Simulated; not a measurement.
# linear Cd chain: period, moment and channels by functional, part 3 of 4

Wanted: the relaxed geometry and the open channels of the linear Cd chain, by several methods.

DFT PBE, plane waves, PAW; relaxation of a chain's period (the session's first sound run).

So far, conductance of the lead as this run defines it (G₀): step 3 (bands of the perfect wire, level PBE, k-mesh 1×1×25) 9.2e-9.

### 6. Relaxation of atoms and period

This step: DFT LDA, plane waves, PAW; relaxation of a chain's period.

The relaxation is repeated under another functional. LDA has no gradient terms and tends to overbind, so it marks the short end of the likely bond lengths.

File input.yaml:

```yaml
crystal:
  lattice:
    - [7.5, 0.0, 0.0]
    - [0.0, 7.5, 0.0]
    - [0.0, 0.0, 2.6784]
  atoms:
    - { symbol: Cd, position: [0.5, 0.5, 0.0], spin: 0.5 }
magnetization:
  spin_polarized: true
kpoints:
  mp_grid: { grid: [1, 1, 30] }
scf:
  occupations: { method: fermi_dirac, width: 0.05 }
hamiltonian:
  xc: lda
relax:
  cell: { fix: [a, b, alpha, beta, gamma] }
  max_steps: 60
```

Run with:

```
$ dft run input.yaml --threads 4 --pin off --max-ram 8192MiB --backend cpu --events-out ev --progress --plain --runs-dir out
```

Numbers of over 12 decimals in the logs are rounded to 6 here.

What it wrote:

```text
[...]
Crystal: 1 atoms, lattice volume = 150.660 Å³
Basis set: ecut = 420 eV, 3009 PW (Γ)
Bands: 15, of which v1, the nominal top of the filled ones, is band 10 counted from 1 (9 counted from 0)
Symmetry: 16 space group operations
[...]
k-points: 16 of 30
[...]
Starting moments: Σ|m| = 0.5 μB on 1 of 1 site
[...]
-0.128455       0.000000       0.000000
        0.000000      -0.128455       0.000000
        0.000000       0.000000       0.007741
  P = ⅓ Tr σ = -0.0831 GPa (-0.831 kbar)
--- Relaxed structure (4 steps of the walk, 4 accepted, 1 SCFs on fresh bases) ---
[...]
cell:  # Å, volume = 156.1050 Å³
    - [7.5, 0.0, 0.0]
    - [0.0, 7.5, 0.0]
    - [0.0, 0.0, 2.775199]
  atoms:
    - { symbol: Cd, position: [0.5, 0.5, 0.0] }
[key lines of the parts left out:]
SCF converged after 5 iterations
Magnetization: -0.0000 μB (10.0000 up, 10.0000 down)
Free energy (F): -8116.725978 eV
Fermi energy:    -0.230487 eV
```

It took 5.5 s on 4 threads of Arm Neoverse V2, shared host; peak memory 0.36 GiB; 20 s of CPU time.

The steps of the relaxation:

```
step  energy less that of the first step (eV)  largest force component (eV/Å)  pressure (GPa)  volume (Å³)
   1                                   0.0000                          0.0000            0.26       150.66
   2                                  -0.0118                          0.0000            0.08       153.29
   3                                  -0.0157                          0.0000           -0.06       155.60
   4                                  -0.0158                          0.0000           -0.08       156.10
  5*                                  -0.0159                          0.0000           -0.08       156.10
```

Relaxation steps marked * repeat the geometry before them on a plane-wave basis chosen anew for their cell, so energy and pressure can jump there.

```
cell as run  before  after  change
      c (Å)   2.678  2.775  +3.6 %
```

Final coordinates:

```xyz
1
Lattice="7.5000 0.0000 0.0000 0.0000 7.5000 0.0000 0.0000 0.0000 2.7752" Properties=species:S:1:pos:R:3
Cd    3.7500    3.7500    0.0000
```

The cell's length comes to 2.775 Å, -14.8 % against the first run, with no moment.

The cell grew by 3.6 % in its periodic edges.

### 7. The wire at its relaxed period, level LDA, k-mesh 1×1×29

This step: DFT LDA, plane waves, PAW; channels and complex bands of a perfect chain.

The channels are counted again under LDA, at the period that it gave.

File input.yaml:

```yaml
crystal:
  lattice:
    - [7.5, 0.0, 0.0]
    - [0.0, 7.5, 0.0]
    - [0.0, 0.0, 2.7751992616]
  atoms:
    - { symbol: Cd, position: [0.5, 0.5, 0.0] }
kpoints:
  mp_grid: { grid: [1, 1, 29] }
  band_path: { path: ["Γ", Z], npoints: 60 }
scf:
  occupations: { method: fermi_dirac, width: 0.05 }
hamiltonian:
  xc: lda
output:
  transmission:
    e_range: [-2, 2]
    de: 0.035
    kmesh: [1, 1]
    reduced_basis: true
    leads: [[0, 0]]
  dos: { projected: true, e_range: [-6, 4] }
```

What it wrote:

```text
[...]
Crystal: 1 atoms, lattice volume = 156.105 Å³
Basis set: ecut = 420 eV, 3105 PW (Γ)
Bands: 14, of which v1, the nominal top of the filled ones, is band 10 counted from 1 (9 counted from 0)
Symmetry: 16 space group operations
[...]
k-points: 15 of 29
[...]
k-point 14: bands = [... 6 lower, -9.4739, -9.4738, -8.7719, -0.4572, 0.5413, 4.3131, 4.3131, 6.2915]
--- Transmission ---
  basis      : 497 plane waves across, 4 finite elements along
  points     : 1, standing for a mesh of 1 x 1
[...]
crystal 0  : Cd1, at the sites [0, 0], period 2.7752 Å: whole cells are its period
[...]
filled         : 0.0 meV over the level at which it is neutral
    channels       : 0.000000e0 a spin
[...]
slowest decay  : 0.0165 /Å at (0.0000, 0.0000)
[key lines of the parts left out:]
SCF converged after 6 iterations
Free energy (F): -8116.726691 eV
Fermi energy:    -0.287626 eV
```

The job ended after 22 s (4 threads; peak memory 0.47 GiB).

The open channels of the lead, one spin by energy, zero at the Fermi level:

```
energy (eV)  open channels of the lead, one spin
      -2.00                                    1
      -1.90                                    1
      -1.79                                    1
      -1.69                                    1
      -1.58                                    1
      -1.48                                    1
      -1.37                                    1
      -1.23                                    1
      -1.12                                    1
      -1.02                                    1
      -0.92                                    1
      -0.81                                    1
      -0.70                                    1
      -0.60                                    1
      -0.49                                    1
      -0.39                                    1
      -0.28                                    1
      -0.18                                    1
      -0.07                                    1
      -0.01                                    0
       0.07                                    0
       0.17                                    2
       0.28                                    2
       0.38                                    2
       0.48                                    2
       0.59                                    3
       0.69                                    3
       0.80                                    3
       0.91                                    3
       1.01                                    3
       1.11                                    3
       1.22                                    3
       1.36                                    3
       1.47                                    3
       1.57                                    3
       1.68                                    3
       1.78                                    3
       1.89                                    3
       1.99                                    3
```

At the computed energy nearest the Fermi level there are 0 channels a spin, and the thermal average gives 0.112 G₀.

### 8. Relaxation of atoms and period

This step: DFT PBEsol, plane waves, PAW; relaxation of a chain's period.

The relaxation is repeated under another functional. PBEsol weakens PBE's gradient terms and usually lands between LDA and PBE.

File input.yaml:

```yaml
crystal:
  lattice:
    - [7.5, 0.0, 0.0]
    - [0.0, 7.5, 0.0]
    - [0.0, 0.0, 2.6784]
  atoms:
    - { symbol: Cd, position: [0.5, 0.5, 0.0], spin: 0.5 }
magnetization:
  spin_polarized: true
kpoints:
  mp_grid: { grid: [1, 1, 30] }
scf:
  occupations: { method: fermi_dirac, width: 0.05 }
hamiltonian:
  xc: pbesol
relax:
  cell: { fix: [a, b, alpha, beta, gamma] }
  max_steps: 60
```

What it wrote:

```text
[...]
Crystal: 1 atoms, lattice volume = 150.660 Å³
Basis set: ecut = 420 eV, 3009 PW (Γ), exchange–correlation on 108×108×36 points (8 copies of the dense FFT grid, shifted against one another)
Bands: 15, of which v1, the nominal top of the filled ones, is band 10 counted from 1 (9 counted from 0)
Symmetry: 16 space group operations
[...]
-0.135377       0.000000       0.000000
        0.000000      -0.135377       0.000000
        0.000000       0.000000       0.012192
  P = ⅓ Tr σ = -0.0862 GPa (-0.862 kbar)
--- Relaxed structure (4 steps of the walk, 4 accepted, 1 SCFs on fresh bases) ---
[...]
cell:  # Å, volume = 159.7883 Å³
    - [7.5, 0.0, 0.0]
    - [0.0, 7.5, 0.0]
    - [0.0, 0.0, 2.840681]
  atoms:
    - { symbol: Cd, position: [0.5, 0.5, 0.0] }
[key lines of the parts left out:]
SCF converged after 5 iterations
Magnetization: -0.0000 μB (10.0000 up, 10.0000 down)
Free energy (F): -8183.096034 eV
Fermi energy:    -0.026895 eV
```

Elapsed: 6 s, on 4 threads; peak memory 0.4 GiB.

The steps of the relaxation:

```
step  energy less that of the first step (eV)  largest force component (eV/Å)  pressure (GPa)  volume (Å³)
   1                                   0.0000                          0.0000            0.48       150.66
   2                                  -0.0321                          0.0000            0.16       155.04
   3                                  -0.0417                          0.0000           -0.03       158.53
   4                                  -0.0424                          0.0000           -0.09       159.79
  5*                                  -0.0427                          0.0000           -0.09       159.79
```

Relaxation steps marked * repeat the geometry before them on a plane-wave basis chosen anew for their cell, so energy and pressure can jump there.

```
cell as run  before  after  change
      c (Å)   2.678  2.841  +6.1 %
```

Final coordinates:

```
Cd
1.0
     7.50000    0.00000    0.00000
     0.00000    7.50000    0.00000
     0.00000    0.00000    2.84068
Cd
1
Direct
  0.50000 0.50000 0.00000
```

The cell's length comes to 2.841 Å, -12.8 % against the first run, with no moment.

The cell grew by 6.1 % in its periodic edges.

### 9. The perfect wire, level PBEsol, k-mesh 1×1×29

This step: DFT PBEsol, plane waves, PAW; channels and complex bands of a perfect chain.

The channels are counted again under PBEsol, at the period that it gave.

File input.yaml:

```yaml
crystal:
  lattice:
    - [7.5, 0.0, 0.0]
    - [0.0, 7.5, 0.0]
    - [0.0, 0.0, 2.8406813543]
  atoms:
    - { symbol: Cd, position: [0.5, 0.5, 0.0] }
kpoints:
  mp_grid: { grid: [1, 1, 29] }
  band_path: { path: ["Γ", Z], npoints: 60 }
scf:
  occupations: { method: fermi_dirac, width: 0.05 }
hamiltonian:
  xc: pbesol
output:
  transmission:
    e_range: [-2, 2]
    de: 0.035
    kmesh: [1, 1]
    reduced_basis: true
    leads: [[0, 0]]
  dos: { projected: true, e_range: [-6, 4] }
```

What it wrote:

```text
[...]
Crystal: 1 atoms, lattice volume = 159.788 Å³
Basis set: ecut = 420 eV, 3145 PW (Γ)
Bands: 14, of which v1, the nominal top of the filled ones, is band 10 counted from 1 (9 counted from 0)
Symmetry: 16 space group operations
[...]
k-points: 15 of 29
[...]
k-point 14: bands = [... 6 lower, -9.3334, -9.3333, -8.6858, -0.3651, 0.5085, 4.3518, 4.3518, 6.1986]
--- Transmission ---
  basis      : 497 plane waves across, 4 finite elements along
  points     : 1, standing for a mesh of 1 x 1
[...]
crystal 0  : Cd1, at the sites [0, 0], period 2.8407 Å: whole cells are its period
[...]
filled         : 0.2 meV over the level at which it is neutral
    channels       : 0.000000e0 a spin
[...]
slowest decay  : 0.0195 /Å at (0.0000, 0.0000)
[key lines of the parts left out:]
SCF converged after 7 iterations
Free energy (F): -8183.099058 eV
Fermi energy:    -0.112307 eV
```

It took 17 s on 4 threads; peak memory 0.48 GiB; 61 s of CPU time.

The open channels of the lead, one spin by energy, zero at the Fermi level:

```
energy (eV)  open channels of the lead, one spin
     -2.000                                    1
     -1.790                                    1
     -1.615                                    1
     -1.405                                    1
     -1.195                                    1
     -0.985                                    1
     -0.810                                    1
     -0.600                                    1
     -0.390                                    1
     -0.215                                    1
     -0.005                                    0
      0.205                                    2
      0.415                                    3
      0.590                                    3
      0.800                                    3
      1.010                                    3
      1.185                                    3
      1.395                                    3
      1.605                                    3
      1.815                                    3
```

At the computed energy nearest the Fermi level there are 0 channels a spin, and the thermal average gives 0.00716 G₀; the gap is 0.33 eV.

Between step 7 and this run (PBEsol and another cell) the value for the conductance of the lead as this run defines it moves from 0.112 G₀ to 0.00716 G₀ (-94 %).

### 10. Side by side

Times are for 4 threads of Arm Neoverse V2, shared host. The runs compared:

```
no.   level  conductance of the lead as this run defines it (G₀)  time  memory (GiB)
  1     PBE                                              9.21e-9  24 s          0.46
  2    RPBE                                             5.38e-22  18 s          0.43
  3     LDA                                               0.1122  22 s          0.47
  4  PBEsol                                             0.007160  17 s          0.48
```

The runs together. Open channels of the lead against energy, zero at the Fermi level:

```
energy (eV)  PBE  RPBE  LDA  PBEsol
     -2.000    1     1    1       1
     -1.790    1     1    1       1
     -1.615    1     1    1       1
     -1.405    1     1    1       1
     -1.195    1     0    1       1
     -0.985    1     0    1       1
     -0.810    1     0    1       1
     -0.600    1     0    1       1
     -0.390    0     0    1       1
     -0.215    0     0    1       1
     -0.005    0     0    0       0
      0.205    0     0    2       2
      0.415    0     0    2       3
      0.590    1     0    3       3
      0.800    1     0    3       3
      1.010    1     0    3       3
      1.185    1     0    3       3
      1.395    3     1    3       3
      1.605    3     1    3       3
      1.815    3     1    3       3
```

### 11. The relaxed wire, cutoff 1071 eV

This step: DFT PBE, plane waves, norm-conserving; relaxation of a chain's period.

The same functional on other atomic datasets tests how far the result hangs on the treatment of the cores. Against the first PBE run of this kind, the cutoff is 1071 eV against 420.

File input.yaml:

```yaml
crystal:
  lattice:
    - [7.5, 0.0, 0.0]
    - [0.0, 7.5, 0.0]
    - [0.0, 0.0, 2.6784]
  atoms:
    - { symbol: Cd, position: [0.5, 0.5, 0.0], spin: 0.5 }
magnetization:
  spin_polarized: true
kpoints:
  mp_grid: { grid: [1, 1, 30] }
scf:
  occupations: { method: fermi_dirac, width: 0.05 }
hamiltonian:
  xc: pbe
  pseudopotentials: { kind: nc }
relax:
  cell: { fix: [a, b, alpha, beta, gamma] }
  max_steps: 60
```

What it wrote:

```text
[...]
Crystal: 1 atoms, lattice volume = 150.660 Å³
Basis set: ecut = 1071 eV, 11983 PW (Γ), exchange–correlation on 162×162×60 points (8 copies of the dense FFT grid, shifted against one another)
Bands: 15, of which v1, the nominal top of the filled ones, is band 10 counted from 1 (9 counted from 0)
Symmetry: 16 space group operations
[...]
-0.152169       0.000000       0.000000
        0.000000      -0.152169       0.000000
        0.000000       0.000000       0.019689
  P = ⅓ Tr σ = -0.0949 GPa (-0.949 kbar)
--- Relaxed structure (10 steps of the walk, 10 accepted, 2 SCFs on fresh bases) ---
[...]
cell:  # Å, volume = 182.3909 Å³
    - [7.5, 0.0, 0.0]
    - [0.0, 7.5, 0.0]
    - [0.0, 0.0, 3.242505]
  atoms:
    - { symbol: Cd, position: [0.5, 0.5, 0.0] }
[key lines of the parts left out:]
SCF converged after 6 iterations
Magnetization: -0.0000 μB (10.0000 up, 10.0000 down)
Free energy (F): -4766.580431 eV
Fermi energy:    -0.943070 eV
```

Run time: 50 s. Hardware: 4 threads; peak memory 0.85 GiB.

The cell's length comes to 3.243 Å, -0.5 % against the first run, with no moment. That is +21 % against the start, more than a small adjustment.

### 12. Relaxation of atoms and period

This step: DFT PBE, plane waves, PAW; relaxation of a chain's period.

No moment formed, so a run without spin should agree; this checks it and saves time.

input.yaml, the sections that differ from step 11:

```yaml
crystal:
  lattice:
    - [7.5, 0.0, 0.0]
    - [0.0, 7.5, 0.0]
    - [0.0, 0.0, 2.6784]
  atoms:
    - { symbol: Cd, position: [0.5, 0.5, 0.0] }
hamiltonian:
  xc: pbe
# kpoints, scf, relax: as in step 11
# magnetization: removed
```

What it wrote:

```text
[...]
Crystal: 1 atoms, lattice volume = 150.660 Å³
Basis set: ecut = 420 eV, 3009 PW (Γ), exchange–correlation on 108×108×36 points (8 copies of the dense FFT grid, shifted against one another)
Bands: 14, of which v1, the nominal top of the filled ones, is band 10 counted from 1 (9 counted from 0)
Symmetry: 16 space group operations
[...]
k-points: 16 of 30
[...]
--- Stress (GPa, compression-positive) ---
       -0.152395       0.000000       0.000000
        0.000000      -0.152395       0.000000
        0.000000       0.000000       0.002839
  P = ⅓ Tr σ = -0.1007 GPa (-1.007 kbar)
--- Relaxed structure (10 steps of the walk, 10 accepted, 2 SCFs on fresh bases) ---
[...]
cell:  # Å, volume = 183.2716 Å³
    - [7.5, 0.0, 0.0]
    - [0.0, 7.5, 0.0]
    - [0.0, 0.0, 3.258162]
  atoms:
    - { symbol: Cd, position: [0.5, 0.5, 0.0] }
[key lines of the parts left out:]
SCF converged after 5 iterations
Free energy (F): -8253.831439 eV
Fermi energy:    -0.993947 eV
```

Wall time 5.6 s (4 threads); peak memory 0.39 GiB.

The cell's length comes to 3.258 Å, -0.0 % against the first run, with spin left out. That is +22 % against the start, more than a small adjustment.

### 13. Side by side

Times are for 4 threads of Arm Neoverse V2, shared host. The runs compared:

```
no.          level  cell length along the wire (Å)   time  memory (GiB)
  1            PBE                           3.258   14 s          0.42
  2           RPBE                           4.033   22 s          0.47
  3            LDA                           2.775  5.5 s          0.36
  4         PBEsol                           2.841    6 s           0.4
  5  PBE, NC files                           3.243   50 s          0.85
  6   PBE, no spin                           3.258  5.6 s          0.39
```

[end of part 3 of 4]

[Logs are printed without paths, hosts, clocks, repeated set-up lines and the standing remarks that a program may print on its own settings, such as how far it seeks lower states.]

[Hosts, paths, dates, database ids (printed as entryN), source tags and the programs' standing remarks are cut or masked in the printed files.]
